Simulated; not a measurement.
# From PBE to G0W0: SnS (puckered layers in the stacking of the orthorhombic crystal)

Wanted: the gap of SnS (puckered layers in the stacking of the orthorhombic crystal) with a many-body correction, and the time that it takes.

Calculated with an electronic-structure code; PBE, then G0W0 on it, plane waves, PAW.

Report form: the programs' logs are mostly left out.

## Step 1: The starting structure

The cell holds 8 atoms: 4 Sn and 4 S. Its edges and angles: a = 4.277 Å, b = 4.028 Å, c = 40.100 Å, α = 90.0°, β = 90.0°, γ = 90.0°. Regions: layer 1, 4 atoms (2 Sn and 2 S); layer 2, 4 atoms (2 Sn and 2 S). Vacuum lies along c.

The structure was relaxed with PBE-D3(BJ). The runs that relaxed it are not among those shown. The default PAW set here is soft_2. Its files were made with PBE. The Coulomb interaction is cut off across the vacuum.

## Step 2: The PBE band structure

Levels along a band path and on the mesh show where this functional puts the band edges.

This step: DFT, PBE, plane waves, PAW.

input.yaml reads:

```yaml
crystal:
  lattice:
    - [4.2770633389, 0.0, 0.0]
    - [0.0, 4.027955396, 0.0]
    - [0.0, 0.0, 40.1]
  atoms:
    - { symbol: Sn, position: [0.1001419708, 0.25, 0.394526042] }
    - { symbol: Sn, position: [0.6049063369, 0.75, 0.4670840176] }
    - { symbol: S, position: [0.5171980031, 0.75, 0.4024525329] }
    - { symbol: S, position: [0.0182043658, 0.25, 0.4589668621] }
    - { symbol: Sn, position: [0.8998580292, 0.75, 0.605473958] }
    - { symbol: Sn, position: [0.3950936631, 0.25, 0.5329159824] }
    - { symbol: S, position: [0.4828019969, 0.25, 0.5975474671] }
    - { symbol: S, position: [0.9817956342, 0.75, 0.5410331379] }
  periodic: [true, true, false]
kpoints:
  mp_grid: { grid: [4, 6, 1] }
  band_path:
    path: [[0, 0, 0], [0.5, 0, 0], [0.5, 0.5, 0], [0, 0.5, 0], [0, 0, 0]]
    npoints: 10
hamiltonian:
  xc: pbe
scf:
  occupations: { method: fermi_dirac, width: 0.02 }
  n_extra_bands: 6
output:
  eigenvalues: true
  write_density: true
  write_potential: true
  elf: true
  volumetric_format: npy
```

Command:

```
$ dft run input.yaml --threads 3 --pin off --max-ram 92160MiB --backend cuda --events-out ev --progress --plain --runs-dir out --devices 1 --max-vram 13GiB  # rebuilt from the run's record
```

Run time: 8.8 s. Hardware: 1 × NVIDIA H100 80GB HBM3 (shared by 6 runs) with 3 threads of AMD EPYC 7R13 (Zen 3), shared host; peak memory 1.2 GiB; 20 s of CPU time.

This step gave:

- filled bands: 40
- gap: 1.059 eV
- valence top at: X
- conduction bottom at: k = (0.000, 0.350, 0.000)
- least direct gap: 1.395 eV
- cell height: 40.1 Å
- thickness between outer atoms: 8.459 Å
- ionisation potential (top face): 4.367 eV
- electron affinity (top face): 3.307 eV

Over mesh and path the gap is 1.059 eV, from k = (0.500, 0.000, 0.000) to k = (0.000, 0.350, 0.000). The least direct gap found is 1.395 eV, at k = (0.450, 0.000, 0.000). On the 4×6×1 mesh alone the same run gives 1.085 eV, so that mesh misses an edge of PBE: 1.085 − 1.059 = +0.026 eV. The program's warnings for this run: xc potential rough in thin density.

The electronic bands at the labelled points (eV, zero at the top of the highest nominally filled band):

| point | band 37 | band 38 | band 39 | band 40 | band 41 | band 42 | band 43 | band 44 |
| --- | --- | --- | --- | --- | --- | --- | --- | --- |
| Γ | -1.95 | -1.93 | -0.55 | -0.43 | 1.19 | 2.55 | 3.00 | 3.08 |
| halfway | -1.13 | -0.97 | -0.66 | -0.60 | 1.67 | 1.92 | 2.38 | 2.71 |
| X | -0.87 | -0.54 | -0.51 | 0.00 | 1.48 | 1.65 | 1.78 | 1.93 |
| halfway | -1.73 | -1.46 | -1.27 | -1.11 | 2.08 | 2.22 | 3.02 | 3.23 |
| S | -2.01 | -2.01 | -1.51 | -1.51 | 3.03 | 3.03 | 3.07 | 3.07 |
| halfway | -1.88 | -1.88 | -1.19 | -1.19 | 1.98 | 1.98 | 2.95 | 2.95 |
| Y | -1.03 | -1.03 | -0.70 | -0.70 | 1.46 | 1.46 | 1.75 | 1.75 |
| halfway | -1.45 | -1.07 | -0.66 | -0.47 | 1.59 | 1.67 | 2.53 | 2.80 |
| Γ | -1.95 | -1.93 | -0.55 | -0.43 | 1.19 | 2.55 | 3.00 | 3.08 |

Valence density in the ca plane at fractional y = 0.250, with atoms of Sn and S within 0.2 Å of it. It is the smooth field of the valence electrons, not physical close to the nuclei.

Ten steps, logarithmic in the rise over the least value, from '0' (0 e/Å³) to '9' (14 e/Å³), each cell a mean:
```
00000000000000000012355422344443100000000000
00000000000000000001222211234432100000000001
00000000000000000000011000112221000011000112
00000000000000000000000000001110001122211234
00000000000000000000000000000000012355422344
00000000000000000000001000000000013588742343
00000000000000000000111110001110113699852344
00000000000000000001344321112221112578642233
00000000000000000013578632234432111344321112
00000000000000000013699842344443211112110001
00000000000000000013688742343243210001000000
```
Columns run along c (16.0 Å, from fractional 0.20 to 0.60 of the cell), rows up along a (4.3 Å). Atoms in or near the plane, at fractional coordinates: Sn at (0.39, 0.10), S at (0.46, 0.02), Sn at (0.53, 0.40), S at (0.60, 0.48).

ELF in the ca plane at fractional y = 0.250, with atoms of Sn and S within 0.2 Å of it. It is the smooth field of the valence electrons, not physical close to the nuclei.

Ten even steps from '0' (0.00) to '9' (0.88), each cell a mean:
```
00000000000001368996533335895489620000000000
00000000000000024787644323689997400000000023
00000000000000000133432111367764101232111367
00000000000000000000000000023321025544323689
00000000000000000000000000000000146533334896
00000000000000000000111100000000155300134893
00000000000000000123322110012211144200024897
00000000000000023565433321367873134310223689
00000000000000257875310223699998313333322357
00000000000001479985200124896699621222210012
00000000000001479985300135982069720011100000
```
Columns run along c (16.0 Å, from fractional 0.20 to 0.60 of the cell), rows up along a (4.3 Å). Atoms in or near the plane, at fractional coordinates: Sn at (0.39, 0.10), S at (0.46, 0.02), Sn at (0.53, 0.40), S at (0.60, 0.48).

## Step 3: The quasiparticle correction

G0W0 replaces the xc potential by a self-energy built once from the orbitals of the start. Levels are corrected in the window of bands that the input names, at points of the mesh.

This step: G0W0 on PBE, plane waves, PAW.

input.yaml, the sections that differ from step 2:

```yaml
kpoints:
  mp_grid: { grid: [6, 6, 1] }
scf:
  occupations: { method: fixed }
  convergence: { dr2_threshold: 1.0e-10 }
gw:
  n_empty_bands: 1339
  ecut_chi: 90.0
  qp_bands: [v2, c2]
  qp_kpoints: band_edges
  screening: { model: contour_deformation }
# crystal, hamiltonian: as in step 2
# output: removed
```

The job ended after 4.2 min (1 × NVIDIA H100 80GB HBM3 (shared by 6 runs) with 3 threads; peak memory 11 GiB; 6.9 min of CPU time).

Numbers from this step:

```
bands summed                                    : 1379
plane waves in the screening matrix             : 1335
q-points in the mesh                            : 36
G0W0 gap over the corrected points              : 1.592 eV
k of the valence top                            : -0.5, 0, 0
k of the conduction bottom                      : 0, 0.3333, 0
starting gap on the mesh                        : 1.085 eV
Z at the valence top                            : 0.7439
Z at the conduction bottom                      : 0.7572
least direct G0W0 gap over the corrected points : 1.992 eV
```

Over 10 of 16 irreducible mesh points the G0W0 gap is 1.592 eV, from k = (-0.500, 0.000, 0.000) to k = (0.000, 0.333, 0.000). The PBE gap of this run on the mesh is 1.085 eV. The two states that bound the G0W0 gap lie that far apart at the start, so the correction of the gap is 1.592 − 1.085 = +0.507 eV. The start of this run differs from the step before in mesh (4×6×1 and 6×6×1). The program's warnings for this run: eigensolver not converged.

Labels follow the order of the start: v1 is the top filled band, c1 the lowest empty one; levels that stay degenerate share a row, the window can cut a multiplet, doubted levels are not marked in this list, bands outside the window were not corrected, and the list may be a part of the corrected levels. Levels before and after the correction, in eV, zero at the valence-band top of each column:

```
           conduction bottom  valence top
Kohn-Sham               1.08         0.00
     G0W0               1.59         0.00
```

|  | level | occupation | energy (eV) |
| --- | --- | --- | --- |
| Kohn-Sham | (0 0.333 0) v2 | 2 | -0.703 |
| Kohn-Sham | (0 0.333 0) v1 | 2 | -0.350 |
| Kohn-Sham | (0 0.333 0) c1 | 0 | 1.085 |
| Kohn-Sham | (0 0.333 0) c2 | 0 | 1.783 |
| Kohn-Sham | (-0.5 0 0) v2 | 2 | -0.509 |
| Kohn-Sham | (-0.5 0 0) v1 | 2 | 0.000 |
| Kohn-Sham | (-0.5 0 0) c1 | 0 | 1.477 |
| Kohn-Sham | (-0.5 0 0) c2 | 0 | 1.653 |
| G0W0 | (0 0.333 0) v2 | 2 | -0.864 |
| G0W0 | (0 0.333 0) v1 | 2 | -0.445 |
| G0W0 | (0 0.333 0) c1 | 0 | 1.592 |
| G0W0 | (0 0.333 0) c2 | 0 | 2.354 |
| G0W0 | (-0.5 0 0) v2 | 2 | -0.617 |
| G0W0 | (-0.5 0 0) v1 | 2 | 0.000 |
| G0W0 | (-0.5 0 0) c1 | 0 | 1.992 |
| G0W0 | (-0.5 0 0) c2 | 0 | 2.216 |

The parts of the quasiparticle energy for the two states that bound the G0W0 gap, in eV on the run's own scale (QP = start + Σx + Σc − Vxc, with Σc at the quasiparticle energy):

| edge | k | band | start | Σx | Σc | Vxc | Z | QP |
| --- | --- | --- | --- | --- | --- | --- | --- | --- |
| valence top | (-0.500, 0.000, 0.000) | 40 | −4.368 | −15.727 | 0.166 | −15.242 | 0.744 | −4.686 |
| conduction bottom | (0.000, 0.333, 0.000) | 41 | −3.284 | −8.610 | −3.174 | −11.974 | 0.757 | −3.094 |

## Step 4: Spin-orbit coupling

This run has two-component orbitals with spin-orbit coupling.

This step: DFT, PBE with spin-orbit coupling, plane waves, PAW.

input.yaml, the sections that differ from step 3:

```yaml
kpoints:
  mp_grid: { grid: [4, 6, 1] }
  band_path:
    path:
      - [0.0, 0.0, 0.0]
      - [0.5, 0.0, 0.0]
      - [0.5, 0.5, 0.0]
      - [0.0, 0.5, 0.0]
      - [0.0, 0.35, 0.0]
      - [0.45, 0.0, 0.0]
    npoints: 1
scf:
  occupations: { method: fermi_dirac, width: 0.02 }
  n_extra_bands: 12
magnetization:
  noncollinear: true
  spin_orbit: true
output:
  eigenvalues: true
# crystal, hamiltonian: as in step 3
# gw: removed
```

Wall time 9.8 s (1 × NVIDIA H100 80GB HBM3 (shared by 6 runs) with 3 threads); peak memory 1.3 GiB; 17 s of CPU time.

Numbers from this step:

```yaml
gap: 1.036 eV
valence_top_at: X
conduction_bottom_at: k = (0.000, 0.350, 0.000)
least_direct_gap: 1.348 eV
cell_height: 40.1 Å
thickness_between_outer_atoms: 8.459 Å
ionisation_potential_top_face: 4.372 eV
electron_affinity_top_face: 3.336 eV
```

Over mesh and listed points the gap is 1.036 eV, from k = (0.500, 0.000, 0.000) to k = (0.000, 0.350, 0.000). The least direct gap found is 1.348 eV, at k = (0.450, 0.000, 0.000). On the 4×6×1 mesh alone the same run gives 1.060 eV, so that mesh misses an edge of PBE+SOC: 1.060 − 1.036 = +0.024 eV. PBE+SOC against PBE: 1.036 − 1.059 = −0.023 eV, with the same mesh, set of files (read in its fully relativistic form for the spin-orbit run) and cutoff, and both edges at the same k points. The spin-orbit run sees mesh and listed points alone, so its gap is an upper bound: the coupling can move an edge off these points, and the change over the zone, its sign included where it is small, is not known.

## Step 5: Side by side

Each gap is the least one over the points named; times are wall times on shared hosts, not benchmarks. A G0W0 time includes the run's own self-consistent start. Runs with listed points see these and the mesh alone, so an edge that moves elsewhere is missed. Rows marked * are further runs, not shown as steps, whose inputs differ from the G0W0 step on the same start in the columns given; solver thresholds can differ too. Symmetry makes (0.500, 0.000, 0.000) and (-0.500, 0.000, 0.000) one point.

```
    level   mesh       files, cutoff  bands summed, screening                            points  gap (eV)             valence top      conduction bottom  least direct gap (eV)     time
      PBE  4×6×1  soft_2 PAW, 420 eV                        -                     mesh and path     1.059   (0.500, 0.000, 0.000)  (0.000, 0.350, 0.000)                  1.395    8.8 s
  PBE+SOC  4×6×1  soft_2 PAW, 420 eV                        -            mesh and listed points     1.036   (0.500, 0.000, 0.000)  (0.000, 0.350, 0.000)                  1.348    9.8 s
G0W0@PBE*  6×6×1  soft_2 PAW, 420 eV               594, 50 eV  10 of 16 irreducible mesh points     1.467  (-0.500, 0.000, 0.000)  (0.000, 0.333, 0.000)                  1.894     84 s
 G0W0@PBE  6×6×1  soft_2 PAW, 420 eV              1379, 90 eV  10 of 16 irreducible mesh points     1.592  (-0.500, 0.000, 0.000)  (0.000, 0.333, 0.000)                  1.992  4.2 min
```

## Step 6: Outcome

```yaml
pbe_gap_over_mesh_and_path: 1.059 eV, from k = (0.500, 0.000, 0.000) to k = (0.000, 0.350, 0.000)
g0w0_pbe_gap_over_10_of_16_irreducible_mesh_points: 1.592 eV, from k = (-0.500, 0.000, 0.000) to k = (0.000, 0.333, 0.000)
pbe_soc_gap_over_mesh_and_listed_points: 1.036 eV
gw_settings: 6×6×1 mesh, 1339 empty bands, screening to 90 eV
known_limits: finite bands, screening cutoff and k mesh; no spin-orbit coupling in G0W0
```

What this shows: Over 10 of 16 irreducible mesh points the G0W0 gap is 1.592 eV, from k = (-0.500, 0.000, 0.000) to k = (0.000, 0.333, 0.000). The PBE gap of this run on the mesh is 1.085 eV. The two states that bound the G0W0 gap lie that far apart at the start, so the correction of the gap is 1.592 − 1.085 = +0.507 eV. The valence state moves by −4.686 − (−4.368) = −0.318 eV and the conduction state by −3.094 − (−3.284) = +0.190 eV, on the run's own scale; with 594 bands the edge states move by −0.004 and +0.379 eV, so the split between the edges depends on the bands and cutoff. Over mesh and path, PBE puts the conduction bottom at k = (0.000, 0.350, 0.000), where no G0W0 correction was computed. The G0W0 gap over the whole zone is therefore not known from this run; at its settings it can only be equal to or under the 1.592 eV found, and no correction is carried over from another point. For the start itself the gap is 1.059 eV over mesh and path and 1.085 eV on the mesh of the G0W0 run, in runs that differ in mesh (4×6×1 and 6×6×1). From 594 bands and 50 eV to 1379 bands and 90 eV the gap moves by 1.592 − 1.467 = +0.125 eV; bands and screening cutoff rise together, so their parts are not told apart. Two runs can't test a law of convergence, so the limit is not known. PBE+SOC against PBE: 1.036 − 1.059 = −0.023 eV, with the same mesh, set of files (read in its fully relativistic form for the spin-orbit run) and cutoff, and both edges at the same k points. The spin-orbit run sees mesh and listed points alone, so its gap is an upper bound: the coupling can move an edge off these points, and the change over the zone, its sign included where it is small, is not known. What spin-orbit coupling does to the G0W0 levels was not computed, so no sum with the G0W0 gap is formed. For the G0W0 step: the program's warnings for this run: eigensolver not converged. The G0W0 runs are scalar-relativistic. No pair of G0W0 runs that differ in the mesh alone is shown (6×6×1 is a supercell whose nearest images lie 24 Å apart), so the error from the mesh is not known here. G0W0 is shown with one set of atomic data (soft_2 PAW), so the error from the files is not known here.

[Paths, hosts, dates, memory and timing lines, banners, echoed tables and standing remarks are left out of the program output.]

[Logs are printed without paths, hosts, clocks, repeated set-up lines and the standing remarks that a program may print on its own settings, such as how far it seeks lower states.]

[Runs of the session that timed out or met a known fault of the program may be left out.]

[Cells called generated may have been cut or substituted from an entry of the Crystallography Open Database or the Materials Project.]

[Hosts, paths, dates, database ids (printed as entryN), source tags and the programs' standing remarks are cut or masked in the printed files.]
